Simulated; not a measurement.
**How the conductance of ZrN/AlN/HfN changes with thickness**

How fast does the current through ZrN/AlN/HfN fall with each added layer? The lower electrode is ZrN rock salt(111), the upper one HfN rock salt(111); the barrier is AlN wurtzite(0001) (whole bilayers). In the first transport cell, after relaxation, the nearest pair of electrode and barrier is N–Al at 2.63 Å, at a slant, at the lower face and Hf–N at 2.12 Å, along the normal, at the upper one. All share a net of side 3.253 Å, which strains the lower electrode by +0.0 %, the upper one by +1.6 % and the barrier by +3.9 %, against typed lattice constants near PBE's. The first steps treat the bulk electrodes alone.

Program: an electronic-structure code. Level of theory: PBE DFT, plane waves, PAW files, in the first sound run; inputs show where later runs differ. Results are calculated unless marked as measured.

### Step 1. The starting structure

It takes space group Fm-3m (No. 225, cubic). Conventional cell: a = 4.600 Å, b = 4.600 Å, c = 4.600 Å, α = 90.00°, β = 90.00°, γ = 90.00°. Nearest to Zr lie 6 N at 2.30 Å. Nearest to N lie 6 Zr at 2.30 Å. Farther neighbours and most contacts between anions are not listed.

### Step 2. The strained electrode, electrode ZrN rock salt(111)

The electrode is held to the junction's net and relaxed along the normal; its spacing is used for the ideal lead layers.

Input file input.yaml:

```yaml
crystal:
  lattice:
    - [3.253, 0.0, 0.0]
    - [-1.6265, 2.8171806385, 0.0]
    - [0.0, 0.0, 7.9669042219]
  atoms:
    - { symbol: Zr, position: [0.0, 0.0, 0.0] }
    - { symbol: "N", position: [0.3333333333, 0.6666666667, 0.1666666667] }
    - { symbol: Zr, position: [0.6666666667, 0.3333333333, 0.3333333333] }
    - { symbol: "N", position: [0.0, 0.0, 0.5] }
    - { symbol: Zr, position: [0.3333333333, 0.6666666667, 0.6666666667] }
    - { symbol: "N", position: [0.6666666667, 0.3333333333, 0.8333333333] }
kpoints:
  mp_grid: { grid: [12, 12, 4] }
scf:
  occupations: { method: fermi_dirac, width: 0.1 }
  max_iter: 150
hamiltonian:
  xc: pbe
relax:
  f_tol: 0.01
  max_steps: 40
  cell: { fix: [a, b, angles] }
```

Started as:

```sh
$ dft run input.yaml --threads 4 --pin off --max-ram 12288MiB --backend cpu --events-out ev --progress --plain --runs-dir out
```

Numbers of over 12 decimals in the logs are rounded to 6 here.

What it wrote:

```text
Engine: dft, aarch64-unknown-linux-gnu
Pseudopotentials: kind: paw
Pseudopotential: Zr, paw, valence charge 12, recommended cutoff 420 eV (normal), Zr.paw
Pseudopotential: N, paw, valence charge 5, recommended cutoff 420 eV (normal), N.paw
Functional definition: PBE
  parameter kappa = 0.804
  parameter beta = 0.066725
  exchange = pbe_x(kappa = kappa, mu = beta*pi^2/3)
  correlation = pbe_c(beta = beta)
Crystal: 6 atoms, lattice volume = 73.011 Å³
Basis set: ecut = 420 eV, 1515 PW (Γ), exchange–correlation on 48×48×108 points (8 copies of the dense FFT grid, shifted against one another)
Bands: 32, of which v1, the nominal top of the filled ones, is band 26 counted from 1 (25 counted from 0)
Symmetry: 36 space group operations
Space group: R-3m (ITA 166), of the structure as read, at distance tolerance 4.2e-5 Å
k-points: 69 of 576
Non-local potential: Zr, projectors of the file, l = 0: 3, l = 1: 2, l = 2: 2, l = 3: 2
Non-local potential: N, projectors of the file, l = 0: 2, l = 1: 2, l = 2: 1
PAW form: soft (Blöchl's): semilocal exchange-correlation on the pseudo side does not see the compensation charge
PAW one-centre angular grid: Zr, 590 points (default); XC on 64 Gauss nodes
PAW one-centre angular grid: N, 110 points (default); XC on 64 Gauss nodes
Initial density: superposition of atomic densities (neutral atoms: chi_scale 0, normalization atom), corrected by the library's trained network
Initial wavefunctions: pseudopotential atomic-orbital guess
Functional: x = pbe(κ = 0.804, μ = 0.219515), c = pbe(β = 0.066725)
SCF iter   1: F=—  HF=-13713.970064 eV  |F-HF|=—  |Δ(HF+E_count)|=         —  Δρ=1.22e-3  dr2=1.19e-3  ethr=1.77e-3  ⟨swp⟩=4.6  Hψ=8368  notcnv=0
preconditioner: auto → Kerker (q_TF=auto, 2.570 Å⁻¹)  [metal: Δε(μ)=0.037 eV  Ē_g=17.380 eV  σ=0.100 eV  W_gap=0.09  n_scr=24 (ndim 8)  ℏωp=29.2 eV  f_vac=0.000  D(μ)=1.88/eV (n_scr^D=4)]
SCF iter   2: F=—  HF=-13713.967877 eV  |F-HF|=—  |Δ(HF+E_count)|=   2.19e-3  Δρ=4.34e-4  dr2=8.00e-5  ethr=2.34e-6  ⟨swp⟩=2.0  Hψ=4514  notcnv=0
SCF iter   3: F=—  HF=-13713.967940 eV  |F-HF|=—  |Δ(HF+E_count)|=   6.26e-5  Δρ=2.21e-4  dr2=2.21e-5  ethr=1.57e-7  ⟨swp⟩=2.1  Hψ=3201  notcnv=0
SCF iter   4: F=—  HF=-13713.967955 eV  |F-HF|=—  |Δ(HF+E_count)|=   1.45e-5  Δρ=3.71e-5  dr2=5.25e-7  ethr=4.34e-8  ⟨swp⟩=2.0  Hψ=3736  notcnv=0
SCF iter   5: F=—  HF=-13713.967955 eV  |F-HF|=—  |Δ(HF+E_count)|=   2.63e-7  Δρ=1.13e-5  dr2=1.02e-7  ethr=1.03e-9  ⟨swp⟩=2.0  Hψ=3887  notcnv=0
SCF iter   6: F=-13713.967955 eV  HF=-13713.967955 eV  |F-HF|=3.38e-10  |Δ(HF+E_count)|=   1.07e-8  Δρ=2.47e-6  dr2=2.98e-9  ethr=1.96e-10  ⟨swp⟩=3.7  Hψ=6163  notcnv=0
SCF 1 converged in 6 iterations: F = -13713.967955 eV  dr2 = 2.98e-9
  greatest PAW one-centre occupation: 0.995 electrons in one spin orbital (limit 2), on the Zr atom at site 4 (counted from 0), in its partial waves of l = 0
relax step   1: F+E_penalty+E_count = -13713.96795477 eV  Δ(F+E_penalty+E_count) = +0.000e0 eV  max|allowed force component| = 3.223e-27 eV/Å  Δτ_max = 0.0000 Å  P = -0.841 GPa  Ω = 73.011 Å³  fix = [a, b, alpha, beta, gamma]  reactions: a -0.822, b -0.822 GPa  (6 SCF iters, dr2 threshold 1.00e-7 eV, accepted)
Crystal: 6 atoms, lattice volume = 72.693 Å³
Basis set: ecut = 420 eV, 1443 PW (Γ), exchange–correlation on 48×48×108 points (8 copies of the dense FFT grid, shifted against one another)
Initial density: handed on by an earlier stage of this run
Initial wavefunctions: those handed on with the density
iter 1 solved again at ethr=8.46e-7 eV; its pass at ethr=3.10e-3 eV (dr2=4.31e-4 eV) is discarded
SCF iter   1: F=—  HF=-13713.968717 eV  |F-HF|=—  |Δ(HF+E_count)|=         —  Δρ=6.99e-4  dr2=3.77e-4  ethr=8.46e-7  ⟨swp⟩=2.2  Hψ=10760  notcnv=0
preconditioner: auto → Kerker (q_TF=auto, 2.572 Å⁻¹)  [metal: Δε(μ)=0.047 eV  Ē_g=17.395 eV  σ=0.100 eV  W_gap=0.12  n_scr=24 (ndim 8)  ℏωp=29.2 eV  f_vac=0.000  D(μ)=1.86/eV (n_scr^D=4)]
SCF iter   2: F=—  HF=-13713.968629 eV  |F-HF|=—  |Δ(HF+E_count)|=   8.81e-5  Δρ=1.85e-4  dr2=2.09e-5  ethr=7.39e-7  ⟨swp⟩=2.0  Hψ=3096  notcnv=0
SCF iter   3: F=—  HF=-13713.968626 eV  |F-HF|=—  |Δ(HF+E_count)|=   3.54e-6  Δρ=1.08e-4  dr2=8.00e-6  ethr=4.10e-8  ⟨swp⟩=1.1  Hψ=2212  notcnv=0
SCF iter   4: F=-13713.968623 eV  HF=-13713.968623 eV  |F-HF|=1.15e-8  |Δ(HF+E_count)|=   2.17e-6  Δρ=1.52e-5  dr2=1.18e-7  ethr=1.18e-9  ⟨swp⟩=2.9  Hψ=9025  notcnv=0
SCF 2 converged in 4 iterations: F = -13713.968623 eV  dr2 = 1.18e-7
  greatest PAW one-centre occupation: 0.996 electrons in one spin orbital (limit 2), on the Zr atom at site 4 (counted from 0), in its partial waves of l = 0
relax step   2: F+E_penalty+E_count = -13713.96862345 eV  Δ(F+E_penalty+E_count) = -6.687e-4 eV  max|allowed force component| = 2.347e-26 eV/Å  Δτ_max = 0.0000 Å  P = +0.255 GPa  Ω = 72.693 Å³  energy of the carried Pulay correction = +7.206e-4 eV  fix = [a, b, alpha, beta, gamma]  (4 SCF iters, dr2 threshold 6.00e-7 eV, rejected (line search))
Crystal: 6 atoms, lattice volume = 72.857 Å³
Basis set: ecut = 420 eV, 1467 PW (Γ), exchange–correlation on 48×48×108 points (8 copies of the dense FFT grid, shifted against one another)
iter 1 solved again at ethr=2.25e-7 eV; its pass at ethr=3.10e-3 eV (dr2=1.15e-4 eV) is discarded
SCF iter   1: F=—  HF=-13713.968759 eV  |F-HF|=—  |Δ(HF+E_count)|=         —  Δρ=3.63e-4  dr2=1.00e-4  ethr=2.25e-7  ⟨swp⟩=2.3  Hψ=10536  notcnv=0
preconditioner: auto → Kerker (q_TF=auto, 2.571 Å⁻¹)  [metal: Δε(μ)=0.041 eV  Ē_g=17.383 eV  σ=0.100 eV  W_gap=0.10  n_scr=24 (ndim 8)  ℏωp=29.2 eV  f_vac=0.000  D(μ)=1.87/eV (n_scr^D=4)]
SCF iter   2: F=—  HF=-13713.968737 eV  |F-HF|=—  |Δ(HF+E_count)|=   2.24e-5  Δρ=9.58e-5  dr2=5.01e-6  ethr=1.97e-7  ⟨swp⟩=2.0  Hψ=3096  notcnv=0
SCF iter   3: F=—  HF=-13713.968729 eV  |F-HF|=—  |Δ(HF+E_count)|=   7.71e-6  Δρ=5.48e-5  dr2=1.86e-6  ethr=9.82e-9  ⟨swp⟩=1.1  Hψ=2213  notcnv=0
SCF iter   4: F=—  HF=-13713.968728 eV  |F-HF|=—  |Δ(HF+E_count)|=   4.85e-7  Δρ=7.40e-6  dr2=3.03e-8  ethr=3.65e-9  ⟨swp⟩=2.9  Hψ=4056  notcnv=0
SCF iter   5: F=—  HF=-13713.968728 eV  |F-HF|=—  |Δ(HF+E_count)|=   2.70e-9  Δρ=1.21e-6  dr2=7.90e-10  ethr=5.95e-11  ⟨swp⟩=2.0  Hψ=3288  notcnv=0
SCF iter   6: F=-13713.968728 eV  HF=-13713.968728 eV  |F-HF|=7.28e-12  |Δ(HF+E_count)|=  3.02e-10  Δρ=2.84e-7  dr2=3.83e-11  ethr=1.00e-12  ⟨swp⟩=4.3  Hψ=7872  notcnv=0
SCF 3 converged in 6 iterations: F = -13713.968728 eV  dr2 = 3.83e-11
relax step   3: F+E_penalty+E_count = -13713.96872838 eV  Δ(F+E_penalty+E_count) = -7.736e-4 eV  max|allowed force component| = 1.057e-28 eV/Å  Δτ_max = 0.0000 Å  P = -0.313 GPa  Ω = 72.857 Å³  energy of the carried Pulay correction = +3.486e-4 eV  fix = [a, b, alpha, beta, gamma]  reactions: a -0.468, b -0.468 GPa  (6 SCF iters, accepted)
Initial wavefunctions: pseudopotential atomic-orbital guess (no wavefunctions were taken with the density)
iter 1 solved again at ethr=4.62e-8 eV; its pass at ethr=3.10e-3 eV (dr2=2.35e-5 eV) is discarded
SCF iter   1: F=—  HF=-13713.968339 eV  |F-HF|=—  |Δ(HF+E_count)|=         —  Δρ=1.41e-5  dr2=1.91e-8  ethr=4.62e-8  ⟨swp⟩=3.1  Hψ=15020  notcnv=0
preconditioner: auto → Kerker (q_TF=auto, 2.571 Å⁻¹)  [metal: Δε(μ)=0.041 eV  Ē_g=17.384 eV  σ=0.100 eV  W_gap=0.10  n_scr=24 (ndim 8)  ℏωp=29.2 eV  f_vac=0.000  D(μ)=1.87/eV (n_scr^D=4)]
SCF iter   2: F=—  HF=-13713.968332 eV  |F-HF|=—  |Δ(HF+E_count)|=   7.45e-6  Δρ=7.37e-6  dr2=5.19e-9  ethr=3.75e-11  ⟨swp⟩=2.0  Hψ=3729  notcnv=0
SCF iter   3: F=—  HF=-13713.968332 eV  |F-HF|=—  |Δ(HF+E_count)|=   1.58e-8  Δρ=2.42e-6  dr2=4.81e-10  ethr=1.02e-11  ⟨swp⟩=2.0  Hψ=3050  notcnv=0
SCF iter   4: F=-13713.968332 eV  HF=-13713.968332 eV  |F-HF|=1.82e-12  |Δ(HF+E_count)|=   1.94e-9  Δρ=1.28e-7  dr2=5.73e-12  ethr=1.00e-12  ⟨swp⟩=3.0  Hψ=8219  notcnv=0
SCF 4 converged in 4 iterations: F = -13713.968332 eV  dr2 = 5.73e-12
relax step   4: F+E_penalty+E_count = -13713.96833154 eV  Δ(F+E_penalty+E_count) = +3.968e-4 eV  max|allowed force component| = 3.496e-28 eV/Å  Δτ_max = 0.0000 Å  P = -0.320 GPa  Ω = 72.857 Å³  fix = [a, b, alpha, beta, gamma]  reactions: a -0.472, b -0.472 GPa  stress off target by 1.71e-2 GPa on what of the cell is left free  SCF on the basis re-selected at this cell (its energy is not comparable with the rows above)  (4 SCF iters)
basis re-selected at this cell: Δ(F+E_penalty+E_count) = +3.968e-4 eV, ΔP = -0.007 GPa vs the last step (what re-selecting the basis moved, of the pressure what is left beyond the Pulay correction that the steps carried, after the strain that the cell walked since its last selection, with what the two solves' SCF thresholds leave and, on support functions, any second-order correction that the steps lacked; it is no m [...]
SCF converged after 4 iterations
Free energy (F): -13713.968332 eV
Harris-Foulkes:  -13713.968332 eV  (|F-HF|=1.82e-12)
Internal energy: -13713.905880 eV  (E = F + TS)
E sigma→0 (E₀):  -13713.937106 eV
Entropy (-TS):   -0.062452 eV (-10.409 meV/atom)
Fermi energy:    17.526016 eV
--- Per-component energies (eV) ---
  E_band       = -85.238802
  E_kinetic    = 1401.162351
  E_local      = -1882.162996  (includes V_loc(G=0)·N_el)
  E_nonlocal   = 369.432024
  E_hartree    = 566.405906
  E_xc         = -672.408802
  E_vxc        = -811.708902  (∫ρ·V_xc dr)
  E_paw        = -9241.189282  (= ΣΔE_a)
  E_vpaw       = -294.773403  (= ΣTr[D̂ρ^β])
  E_aug_tail   = 0.000347  (compensation charges beyond the density's cutoff)
  E_ewald      = -4255.145428
  E_smearing   = -0.062452  (= −TS)
  E_closure    = 0.000000  (closes the sum)
  Σ components = -13713.968332   (vs F -13713.968332, Δ=0.00e0)
--- Forces (eV/Å), atoms counted from 1 ---
  atom   1  Zr     0.00000000     0.00000000     0.00000000
  atom   2  N      0.00000000    -0.00000000     0.00000000
  atom   3  Zr    -0.00000000     0.00000000     0.00000000
  atom   4  N      0.00000000    -0.00000000     0.00000000
  atom   5  Zr     0.00000000     0.00000000     0.00000000
  atom   6  N      0.00000000     0.00000000     0.00000000
  max |Σ_I F_I| component: 1.96e-28 eV/Å
--- Stress (GPa, compression-positive) ---
       -0.472161       0.000000      -0.000000
        0.000000      -0.472161      -0.000000
       -0.000000      -0.000000      -0.017095
  P = ⅓ Tr σ = -0.3205 GPa (-3.205 kbar)
--- Relaxed structure (3 steps of the walk, 2 accepted, 1 SCFs on fresh bases) ---
  F+E_penalty+E_count = -13713.96833154 eV   max|allowed force component| = 3.496e-28 eV/Å   (the final SCF, on the basis selected at the relaxed cell)
  cell:  # Å, volume = 72.8569 Å³
    - [3.253000, 0, 0]
    - [-1.626500, 2.817181, 0]
    - [0, 0, 7.950084]
  atoms:
    - { symbol: Zr, position: [0, 0, 0] }
    - { symbol: N, position: [0.333333, 0.666667, 0.166667] }
    - { symbol: Zr, position: [0.666667, 0.333333, 0.333333] }
    - { symbol: N, position: [0, 0, 0.5] }
    - { symbol: Zr, position: [0.333333, 0.666667, 0.666667] }
    - { symbol: N, position: [0.666667, 0.333333, 0.833333] }
```

Run time: 6 s. Hardware: 4 threads of Arm Neoverse V2, shared host; peak memory 0.47 GiB.

This run has no spin polarisation although its electron count is odd.

The steps of the relaxation:

| step | energy less that of the first step (eV) | largest force component (eV/Å) | pressure (GPa) | volume (Å³) |
| --- | --- | --- | --- | --- |
| 1 | 0.0000 | 0.0000 | -0.84 | 73.01 |
| 2 | -0.0007 | 0.0000 | 0.25 | 72.69 |
| 3 | -0.0008 | 0.0000 | -0.31 | 72.86 |
| 4* | -0.0004 | 0.0000 | -0.32 | 72.86 |

Relaxation steps marked * repeat the geometry before them on a plane-wave basis chosen anew for their cell, so energy and pressure can jump there. Relaxation step 2 was tried and not accepted.

Forces are held to the 36 operations that the run works with; a distortion that breaks them can't arise in this run.

| cell as run | before | after | change |
| --- | --- | --- | --- |
| a (Å) | 3.253 | 3.253 | -0.0 % |
| b (Å) | 3.253 | 3.253 | -0.0 % |
| c (Å) | 7.967 | 7.950 | -0.2 % |
| volume (Å³/atom) | 12.17 | 12.14 | -0.2 % |

The relaxed structure:

```xyz
6
Lattice="3.2530 0.0000 0.0000 -1.6265 2.8172 0.0000 0.0000 0.0000 7.9501" Properties=species:S:1:pos:R:3 pbc="T T T"
Zr    0.0000    0.0000    0.0000
N     0.0000    1.8781    1.3250
Zr    1.6265    0.9391    2.6500
N     0.0000    0.0000    3.9750
Zr    0.0000    1.8781    5.3001
N     1.6265    0.9391    6.6251
```

Numbers from this step:

```yaml
free_energy: -13713.9683 eV
fermi_energy: 17.53 eV
pressure: -0.3205 GPa
```

(Part 1 of 7 ends here.)

[Logs are printed without paths, hosts, clocks, repeated set-up lines and the standing remarks that a program may print on its own settings, such as how far it seeks lower states.]

[Hosts, paths, dates, database ids (printed as entryN), source tags and the programs' standing remarks are cut or masked in the printed files.]
